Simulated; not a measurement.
# Surface energy of unrelaxed Mo(110) from a straight line through slab energies

The surface energy of a metal governs the shape of its small crystals and whether a deposited film wets it or gathers into islands. For the (110) face of body-centred cubic molybdenum it can be drawn from the computed total energies of a few slabs. This working asks what value a straight line in the number of layers gives, how that value compares with one taken from two slabs alone, and what energy the line predicts for a slab of 13 layers kept out of the fit. The first attempt at the surface energy contains an error, which is found and corrected further on.

## Why a straight line

If a slab is thick enough to be bulk-like inside, each further layer adds the bulk energy e_b, while the two equal faces of area A cost a fixed amount:

E(N) = 2γA + N e_b

The approximation is that the faces do not feel each other. Subtracting a round reference energy e_ref for each layer keeps the numbers short:

ΔE(N) = E(N) − N e_ref = 2γA + N(e_b − e_ref)

The choice of e_ref changes the slope and leaves the intercept alone.

| quantity | symbol | value | unit | origin |
| --- | --- | --- | --- | --- |
| area of the surface cell (one atom a layer) | A | 7.016 | Å² | from the cell |
| layers of the withheld slab | N^* | 13 | – | setting of the series |
| reference energy a layer, taken off N times to keep the numbers short | e_ref | −4956.02 | eV | chosen round value near the bulk energy an atom |
| ΔE at 8 layers (from the table) | ΔE_8 | 2497.9 | meV | computed [1] |
| ΔE at 10 layers (from the table) | ΔE_10 | 2497.3 | meV | computed [1] |

[1] Computed: unnamed code, plane-wave DFT, PBE, built-in PAW.

Constants: e = 1.6022×10⁻¹⁹ C.

## The fit

With X̄ the mean of N and Ȳ the mean of ΔE, least squares needs only the sums of the centred columns.

Slab energies less N e_ref; u = N less its mean, w = ΔE less its mean; the sums of the last two columns are S_xx and S_xy (computed: unnamed code, plane-wave DFT, PBE, built-in PAW):

| row | N | ΔE (meV) | u | w | u² | u·w |
| --- | --- | --- | --- | --- | --- | --- |
| 1 | 4 | 2507.3 | −2.6 | 1.96 | 6.760 | −5.096 |
| 2 | 5 | 2517.2 | −1.6 | 11.86 | 2.560 | −18.976 |
| 3 | 6 | 2507.0 | −0.6 | 1.66 | 0.360 | −0.996 |
| 4 | 8 | 2497.9 | 1.4 | −7.44 | 1.960 | −10.416 |
| 5 | 10 | 2497.3 | 3.4 | −8.04 | 11.560 | −27.336 |
| sum | 33 | 12526.7 |  |  | 23.200 | −62.820 |
| mean | 6.6 | 2505.34 |  |  |  |  |

The slope is

b = S_xy/S_xx = (−62.820)/23.200 = −2.708 meV a layer

so the bulk energy lies slightly below e_ref. The intercept is

a = Ȳ − b X̄ = 2505.34 − (−2.708) × 6.6 = 2523.21 meV

The slabs depart from this line as follows.

Residuals of the line, ΔE less (intercept + slope × N) (arithmetic):

| N | ΔE | line | residual |
| --- | --- | --- | --- |
| 4 | 2507.3 | 2512.38 | −5.08 |
| 5 | 2517.2 | 2509.67 | 7.53 |
| 6 | 2507.0 | 2506.96 | 0.04 |
| 8 | 2497.9 | 2501.55 | −3.65 |
| 10 | 2497.3 | 2496.13 | 1.17 |

The scatter is the root of the sum of squared residuals divided by n − 2 = 3:

s = √(Σr²/(n − 2)) = 5.7 meV

The changes of sign prove little. Least-squares residuals sum to zero, also when weighted by N, and this alone forces at least two changes of sign. The slab of 3 layers, left out because it is too thin for a bulk-like middle, says more.

Further members of the series, neither fitted nor withheld (too thin for a bulk-like middle) (computed: unnamed code, plane-wave DFT, PBE, built-in PAW):

| N | ΔE (meV) | ΔE less the line (meV) |
| --- | --- | --- |
| 3 | 2566.9 | 51.8 |

It lies about nine times the scatter above the line. Slabs of one and two layers were also computed and are not in the table. The single layer lies much farther above the line, whereas the slab of two layers lies below it, and closer to it than the slab of 3. The departure therefore does not grow steadily as the film thins. Still, all three thin slabs miss the line by more than any fitted slab does, which argues for faces that interact through the film. That the few meV left in the thicker slabs are the tail of this effect, carried by standing electron waves across the film, is a conjecture. The spacing of the real-space grid across the film also differs somewhat from slab to slab, and these runs cannot separate the two influences.

## The surface energy, first attempt

The intercept is the surface cost of the cell, and the cell has an area of 7.016 Å². With 1 eV = 1.6022×10⁻¹⁹ J and 1 m² = 10²⁰ Å²,

γ = 2523.21×10⁻³/7.016 × (1.6022×10⁻¹⁹) × 10²⁰ = 5.76 J/m²

A value drawn from a formula should give back the intercept when it is put into that formula. Here 2γA comes to about 5.0 eV, whereas the fitted intercept is about 2.5 eV. The result is too large by a factor of two.

## Two faces

The fault lies in the area. Cutting a thick slab into two thinner ones shows what the intercept pays for:

E(N₁) + E(N₂) − E(N₁ + N₂) = 2γA

The bulk terms cancel, and one cut leaves two new faces. Likewise every slab has a top and a bottom, so the intercept must be shared over 2A:

γ = a/(2A) = 2523.21×10⁻³/(2 × 7.016) × (1.6022×10⁻¹⁹) × 10²⁰ = 2.88 J/m²

With one atom a layer in the cell, the cost for each surface atom is

γA = 2523.21×10⁻³/2 = 1.26 eV

The scatter gives γ a standard error of

σ_γ = s √(1/n + X̄²/S_xx)/(2A)

The root is √(1/5 + 6.6²/23.200) = 1.441, and 5.7 × 1.441 gives 8.216 meV on the intercept. Hence

σ_γ = 8.216×10⁻³/(2 × 7.016) × (1.6022×10⁻¹⁹) × 10²⁰ = 0.0094 J/m²

## Two slabs alone

The incremental method takes the bulk energy from one pair of slabs. The two thickest fitted ones give

b_inc = (2497.3 − 2497.9)/(10 − 8) = −0.3000 meV a layer

The energies are rounded to 0.1 meV, so this slope is uncertain by up to 0.05 meV a layer, and the later digits of −0.3000 carry no meaning. On the intercept the rounding amounts to at most 5 × 0.05 + 4 × 0.05 = 0.45 meV, too little to affect the comparison. The intercept is then 2497.3 − 10 × (−0.3000) = 2500 meV, and

γ_inc = 2500×10⁻³/(2 × 7.016) × (1.6022×10⁻¹⁹) × 10²⁰ = 2.85 J/m²

This is lower than the fitted value by about three standard errors. Written out, the incremental intercept is

2γ_inc A = 5 ΔE₈ − 4 ΔE₁₀

so the residuals of these two slabs enter multiplied by 5 and −4. They contribute about −18 and −5 meV, which is the whole difference from the fit. In the fit, a slab enters the intercept with the weight 1/n − X̄u/S_xx, which is nowhere larger than about 0.9 in size.

For slabs one layer apart, an error δ in their energy difference enters the intercept as Nδ. Thicker slabs therefore help only if the noise falls faster than N grows. A separate bulk energy that is too high by δ does similar harm: it shifts γ by −Nδ/(2A), a drift that never settles. Taking the slope from the slabs themselves avoids it.

## The slab of 13 layers

The line gives

ΔE* = a + b N* = 2523.21 + (−2.708) × 13 = 2488.0 meV

This is an extrapolation, with a standard error of

σ_pred = s √(1 + 1/n + (N* − X̄)²/S_xx) = 5.7 × √(1 + 1/5 + 6.400²/23.200) = 9.8 meV

Because the scatter of computed energies is not random error, this figure is a guide and carries no confidence level.

| step | symbol | value | unit |
| --- | --- | --- | --- |
| slope, e_b − e_ref | b | −2.708 | meV a layer |
| intercept, the cost of two faces | 2γA | 2523.21 | meV |
| scatter about the line | s | 5.7 | meV |
| surface energy | γ | 2.88 | J/m² |
| surface energy a surface atom | γA | 1.26 | eV |
| standard error of γ from the scatter | σ_γ | 0.0094 | J/m² |
| slope from the two thickest fitted slabs alone | b_inc | −0.3000 | meV a layer |
| surface energy by the incremental method | γ_inc | 2.85 | J/m² |
| predicted ΔE of the withheld slab | ΔE^* | 2488.0 | meV |
| standard error of a prediction at the withheld row | σ_pred | 9.8 | meV |

| quantity | by hand | reference | unit | hand value less reference |
| --- | --- | --- | --- | --- |
| ΔE of the slab of 13 layers | 2488.0 | 2489.1 (a) | meV | −1.1 |

(a) Full calculation of the withheld slab, by the program, plane-wave DFT, PBE, built-in PAW.

The prediction is 1.1 meV below the full calculation, well inside the scatter, and the two agree. The withheld slab also helps to judge between the slopes. From 10 to 13 layers the computed ΔE falls by 8.2 meV, about 2.7 meV a layer, as the fitted line says; the incremental slope would give a fall of only 0.9 meV. Scatter in a single slab could shift this by some 2 meV a layer, so the evidence favours the fitted slope without proving it.

The reference comes from the same PBE method, so the agreement supports the straight line and not the accuracy of 2.88 J/m² for real molybdenum. PBE tends to understate the surface energies of metals, an error that the scatter of the fit cannot reveal. Keeping the atoms on bulk sites acts the other way, but only a little, since (110) is the most closely packed face of this lattice. In addition, the program warned in every run that the exchange-correlation potential is rough where the electron density is thin, as it is outside the faces. How much this changes γ was not tested. An error that is the same in every slab would enter the intercept in full, and neither the straight line nor σ_γ would show it.

## Where the formula holds

- **Thickness:** the line serves from 4 to 13 layers, the range tested here, to within several meV. Thinner films depart from it by more, and not always in the same direction, so each thickness needs its own calculation.
- **Lateral size:** the formula describes a wide, flat film. In small islands and particles, edges and corners add energies of their own.
- **Temperature:** the value is for a static lattice. In a warm crystal the surface free energy takes its place and falls as the surface atoms vibrate more freely; close to melting, disorder of the outer layers takes over.
- **Composition:** the face must be clean. With adsorbed oxygen or segregated impurities, the surface energy depends on the chemical potentials of the added species.
- **Strain:** a uniform in-plane strain changes the bulk energy, which the slope absorbs, but it also changes γ through the surface stress. All slabs here share one fixed lattice parameter, which was not optimised in this series. The value of γ belongs to that lattice, and any difference from the PBE equilibrium acts as a strain.

Measured cost of this study's runs, whether or not they are used above (SCF, PBE, Mo, k-mesh 16×16×1, cutoff 420 eV), all on 2 threads of Arm Neoverse N1, shared host:

| atoms | wall time |
| --- | --- |
| 1 | 18 s |
| 2 | 36 s |
| 3 | 57 s |
| 4 | 68 s |
| 5 | 95 s |
| 6 | 2.2 min |
| 8 | 3.9 min |
| 10 | 5.8 min |
| 13 | 10 min |
